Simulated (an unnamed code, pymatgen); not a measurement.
## Tl2RuS4: calculated diffraction lines

Space group P-42m (no. 111), a = 7.3193 Å, c = 4.9159 Å.

| site | atom | x | y | z |
| --- | --- | --- | --- | --- |
| 2e | Tl | 1/2 | 0 | 0 |
| 1a | Ru | 0 | 0 | 0 |
| 4n | S | 0.8195 | 0.1805 | 0.2235 |

The structure is made up (other elements in a known structure type) and was relaxed with DFT (r2SCAN) in that symmetry; it need not be stable.

Q: Which lines appear with neutrons of λ = 1.909 Å between 5° and 60°, and how strong are they (lines of intensity 0.1 or more; no thermal factor)?

```csv
2θ (°),d (Å),I,hkl
14.986,7.3193,76.2,100
21.255,5.1755,19.7,110
22.392,4.9159,86.7,001
27.053,4.0809,21.1,101
30.237,3.6597,41.5,200
31.066,3.5643,50.0,111
33.908,3.2733,3.5,210
37.950,2.9355,100.0,201
41.015,2.7246,32.9,211
43.289,2.5878,62.1,220
45.701,2.4579,6.3,002
46.061,2.4398,1.0,300
48.365,2.3301,0.7,102
48.710,2.3146,27.2,310
49.270,2.2899,79.6,221
50.922,2.2203,18.0,112
51.794,2.1854,2.9,301
54.234,2.0941,26.6,311
55.782,2.0404,93.9,202
56.094,2.0300,18.7,320
58.107,1.9655,18.8,212
```

The strongest lines are 201 at 37.95°, 202 at 55.78° and 001 at 22.39°. Calculated with pymatgen: kinematic powder neutron diffraction, constant wavelength, bound coherent scattering lengths of natural elements, Lorentz factor 1/(sin² θ cos θ), nuclear scattering alone.

Intensity goes as |F|² × multiplicity × Lorentz factor, with F = Σ b exp(−B s²) × Σ exp 2πi(hx + ky + lz) over the elements, s = sin θ/λ (b in fm):

| hkl | s (Å⁻¹) | Tl: b·T × phase sum | Ru: b·T × phase sum | S: b·T × phase sum | abs F | m | L | I |
| --- | --- | --- | --- | --- | --- | --- | --- | --- |
| 201 | 0.170 | 8.78 × (2.00) | 7.03 × (1.00) | 2.85 × (-0.43) | 23.4 | 8 | 10.0 | 100.0 |
| 211 | 0.184 | 8.78 × (0.00) | 7.03 × (1.00) | 2.85 × (-0.18+2.74i) | 10.2 | 16 | 8.7 | 32.9 |
| 111 | 0.140 | 8.78 × (-2.00) | 7.03 × (1.00) | 2.85 × (0.12+3.24i) | 13.7 | 8 | 14.5 | 50.0 |

For 201, |F| is 65 % of what all atoms in phase would give; for 211 it is 28 %.

Measured cost of the runs behind these results (Tl2RuS4), all on 4 threads of Intel Xeon Platinum 8581C at 2.10GHz (Emerald Rapids), shared host:

| program | run | level | atoms | k-mesh | cutoff | wall time |
| --- | --- | --- | --- | --- | --- | --- |
| pymatgen | neutron powder pattern | – | – | – | – | 1.2 s |
| unnamed code | cell relaxation | r2SCAN | 7 | 5×5×5 | 500 eV | 62 s |

[Logs are printed without paths, hosts, clocks, repeated set-up lines and the standing remarks that a program may print on its own settings, such as how far it seeks lower states.]

[A formula made up here can match a known compound.]
